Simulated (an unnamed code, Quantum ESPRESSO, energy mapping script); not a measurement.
# CrTe in the rock-salt structure: exchange couplings from total energies, part 2 of 2

Wanted: the magnetic order of CrTe in the rock-salt structure, its couplings and an estimate of its ordering temperature, by PBE, QE, GBRV.

PBE; plane waves, collinear spin, no spin–orbit coupling.

So far. Step 6 (Run 5 (parallel; cell C, 6 atoms)): The run ends ferromagnetic. For each magnetic atom its energy differs from the parallel run of the first cell by -0.63 meV, an error that one common reference would have brought in. Step 7 (Run 6 (uncompensated ++−; cell C, 6 atoms)): The run ends ferrimagnetic, 187.73 meV a magnetic atom above the parallel order of its cell (energies taken at zero occupation width, not the printed F).

## (8) Run 7 (parallel; cell D, 6 atoms)

Level of this step: PBE, GBRV potentials (Quantum ESPRESSO).

A new cell needs its own zero of energy.

This run holds the same structure in another cell (b 4.067 → 5.752 Å, c 9.963 → 7.045 Å, α 90.0 → 114.1°, β 90.0 → 106.8°, γ 120.0 → 90.0°).

Input file pw.in:

```
&control
  calculation = 'scf'
  prefix = 'pw'
  outdir = './tmp/'
  pseudo_dir = './pseudo/'
  verbosity = 'low'
/
&system
  ibrav = 0
  nat = 6
  ntyp = 2
  ecutwfc = 45
  ecutrho = 360
  nbnd = 50
  occupations = 'smearing'
  smearing = 'fd'
  degauss = 0.00367493
  nspin = 2
  starting_magnetization(1) = 0.2143
/
&electrons
  conv_thr = 1.5e-08
  electron_maxstep = 120
  mixing_beta = 0.3
  mixing_mode = 'plain'
/
ATOMIC_SPECIES
  Cr 51.9961 Cr.upf
  Te 127.6000 Te.upf
CELL_PARAMETERS angstrom
  0.00000000 -2.87601609 -2.87601609
  -5.75203218 0.00000000 0.00000000
  2.87601609 5.75203218 -2.87601609
ATOMIC_POSITIONS crystal
  Cr 0.66666667 0.66666667 0.33333333
  Cr 0.33333333 0.33333333 0.66666667
  Cr 0.00000000 0.00000000 0.00000000
  Te 0.66666667 0.16666667 0.33333333
  Te 0.33333333 0.83333333 0.66666667
  Te 0.00000000 0.50000000 0.00000000
K_POINTS automatic
  9 9 9 0 0 0
```

On the command line:

```bash
$ OMP_NUM_THREADS=1 mpirun -n 8 pw.x -nk 8 -in pw.in > pw.out
```

The log of the run:

```text
[banner, memory and clock lines left out]
Program PWSCF v.7.5 starts
[...]
unit-cell volume          =     963.2118 (a.u.)^3
     number of atoms/cell      =            6
[...]
number of electrons       =        60.00
     number of Kohn-Sham states=           50
     kinetic-energy cutoff     =      45.0000  Ry
     charge density cutoff     =     360.0000  Ry
[...]
internal energy E=F+TS    =    -605.97541954 Ry
     The total energy is F=E-TS. E is the sum of the following terms:
     one-electron contribution =    -341.47964141 Ry
     hartree contribution      =     191.02972937 Ry
     xc contribution           =    -111.42522454 Ry
     ewald contribution        =    -344.10028297 Ry
     total magnetization       =    11.99 Bohr mag/cell
     absolute magnetization    =    12.85 Bohr mag/cell
     convergence has been achieved in  12 iterations
[key lines of the parts left out:]
!    total energy              =    -605.97717696 Ry
the Fermi energy is     9.3664 ev
```

Hardware: 8 MPI ranks of Arm Neoverse V2, shared host.

The run ends ferromagnetic. For each magnetic atom its energy differs from the parallel run of the first cell by 1.87 meV, an error that one common reference would have brought in.

## (9) Order 8: uncompensated ++−, cell D of 6 atoms

This order reverses 6.67 of the 12 neighbours at 4.07 Å, 2.67 of the 6 neighbours at 5.75 Å and 8 of the 24 neighbours at 7.04 Å, counted for an average magnetic atom.

pw.in: that of step 8 with these lines changed.

```diff
@@ -10,6 +10,6 @@
   nat = 6
-  ntyp = 2
+  ntyp = 3
   ecutwfc = 45
   ecutrho = 360
-  nbnd = 50
+  nbnd = 47
   occupations = 'smearing'
@@ -19,2 +19,3 @@
   starting_magnetization(1) = 0.2143
+  starting_magnetization(2) = -0.2143
 /
@@ -27,3 +28,4 @@
 ATOMIC_SPECIES
-  Cr 51.9961 Cr.upf
+  Cr1 51.9961 Cr.upf
+  Cr2 51.9961 Cr.upf
   Te 127.6000 Te.upf
@@ -34,5 +36,5 @@
 ATOMIC_POSITIONS crystal
-  Cr 0.66666667 0.66666667 0.33333333
-  Cr 0.33333333 0.33333333 0.66666667
-  Cr 0.00000000 0.00000000 0.00000000
+  Cr1 0.66666667 0.66666667 0.33333333
+  Cr1 0.33333333 0.33333333 0.66666667
+  Cr2 0.00000000 0.00000000 0.00000000
   Te 0.66666667 0.16666667 0.33333333
```

The log of the run:

```text
[banner, memory and clock lines left out]
Program PWSCF v.7.5 starts
[...]
unit-cell volume          =     963.2118 (a.u.)^3
     number of atoms/cell      =            6
[...]
number of electrons       =        60.00
     number of Kohn-Sham states=           47
     kinetic-energy cutoff     =      45.0000  Ry
     charge density cutoff     =     360.0000  Ry
[...]
internal energy E=F+TS    =    -605.94502041 Ry
     The total energy is F=E-TS. E is the sum of the following terms:
     one-electron contribution =    -341.32011654 Ry
     hartree contribution      =     190.84442063 Ry
     xc contribution           =    -111.36904153 Ry
     ewald contribution        =    -344.10028297 Ry
     total magnetization       =     4.14 Bohr mag/cell
     absolute magnetization    =    12.26 Bohr mag/cell
     convergence has been achieved in  14 iterations
[key lines of the parts left out:]
!    total energy              =    -605.94804775 Ry
the Fermi energy is     9.3225 ev
```

The run ends ferrimagnetic, 134.99 meV a magnetic atom above the parallel order of its cell (energies taken at zero occupation width, not the printed F).

## (10) The fit

Each energy difference is a sum of couplings weighted by the pairs that the order reverses. A few near shells are fitted to the differences by least squares. Energies are those extrapolated to zero occupation width, not the free energies F.

Energies from the parallel order of the same cell:

```csv
order,atoms,energy (meV a magnetic atom),moments (μB),moments kept as typed,"opposed neighbours at 4.07, 5.75, 7.04 Å"
parallel in cell A,4,0.00,3.77,yes,"0, 0, 0"
compensated +− in cell A,4,291.25,3.56,yes,"6, 6, 12"
parallel in cell B,4,0.00,3.77,yes,"0, 0, 0"
compensated +− in cell B,4,23.57,3.67,yes,"8, 0, 16"
parallel in cell C,6,0.00,3.77,yes,"0, 0, 0"
uncompensated ++− in cell C,6,187.73,3.51 to 3.73,yes,"4, 4, 12"
parallel in cell D,6,0.00,3.77,yes,"0, 0, 0"
uncompensated ++− in cell D,6,134.99,3.54 to 3.70,yes,"6.67, 2.67, 8"
```

The Heisenberg fit (each pair counts twice, positive J is ferromagnetic):

```csv
pair,distance (Å),neighbours,J (meV)
Cr–Cr,4.07,12,1.27
Cr–Cr,5.75,6,22.6
Cr–Cr,7.04,24,0.0523
```

Adding the shell at 8.13 Å gives 1.8, 23, -0.19 and -0.62 meV and a mean-field temperature of 1138 K, an exact solve that tests nothing.

In mean field these couplings order at 1175 K, at q = 0 (the pattern repeats with the chemical cell).

## (11) Ordering temperature by Monte Carlo

Mean field ignores fluctuations and overstates the ordering temperature, so the model is also sampled. The heat capacity peaks where order sets in.

Classical unit spins with these couplings on 8×8×8 copies of a cell that holds the lowest order (512 spins), heat-bath sweeps, cooled from random directions, 1009 sweeps to settle and 3027 measured at each temperature, averaged over 8 runs.

```csv
T (K),order along the lowest pattern,net moment,heat capacity (k_B a spin)
141,0.95,0.95,1.05
241,0.91,0.91,1.06
391,0.85,0.85,1.20
491,0.80,0.80,1.25
591,0.74,0.74,1.40
742,0.62,0.62,1.71
842,0.50,0.50,2.07
892,0.42,0.42,2.23
942,0.31,0.31,1.96
1042,0.16,0.16,0.68
1192,0.11,0.11,0.30
1292,0.09,0.09,0.22
```

The smoothed heat capacity peaks at 875 K.

## (12) Beside the first set of runs

The first set of orders: PBE+U (3.15 eV), QE, GBRV.

```csv
quantity,this set,first set
"J at 4.07 Å, meV",1.27,3.30
"J at 5.75 Å, meV",22.6,25.5
"J at 7.04 Å, meV",0.0523,-0.228
"ordering temperature, mean field, K",1175,1450
"heat-capacity peak, Monte Carlo, K",875,1109
```

The coupling that led in the first set goes from 25.5 to 22.6 meV.

## (13) Outcome

| Property | Result |
| --- | --- |
| lowest order tried | parallel |
| largest fitted value, Cr–Cr at 5.75 Å | 22.6 meV |
| ordering temperature, mean field | 1175 K |
| heat-capacity peak, Monte Carlo | 875 K |

What this shows: Of the orders tried, CrTe in the rock-salt structure prefers parallel moments under PBE, QE, GBRV, and the heat capacity of the fitted model peaks near 875 K (Monte Carlo, classical spins). The coupling at 5.75 Å is 0.88 times that of the first set. The largest fitted coupling is the Cr–Cr pair at 5.75 Å, ferromagnetic at 23 meV, across a ligand at about 180°. The orders also reverse pairs at 8.13 Å, which are not fitted, so the fitted values hold their part too. With 4 differences for 3 couplings the fit misses by 4.1 meV at most, a small part of the spread. In the fitted orders moments change by up to 6.9 % against the parallel run of the same cell, so the mapping is rough. Every order is gapless on its mesh at this level. In a metal exchange reaches farther, and a short model of fixed moments is less apt. Monte Carlo puts the peak at 0.75 of the mean-field temperature, since mean field leaves out fluctuations. In tests on simple cubic and body-centred models such peaks lay 5 to 6 % under the bulk value. The parallel order holds 4 μB a magnetic atom, spin 2; the common factor (S+1)/S would raise the classical 875 K to 1313 K, a correction that often overshoots. The cell was built from a prototype and relaxed; a distortion that needs a larger cell, or another structure that the compound may prefer, is not captured.

[Logs and program files are shortened in this print: banners, set-up blocks, solver, clock and traceback lines can be left out without a mark of their own.]

[Logs are printed without paths, hosts, clocks, repeated set-up lines and the standing remarks that a program may print on its own settings, such as how far it seeks lower states.]

[Hosts, paths, dates, database ids (printed as entryN), source tags and the programs' standing remarks are cut or masked in the printed files.]

[Where a cell is said to come from a database of computed structures, the database is the Materials Project.]
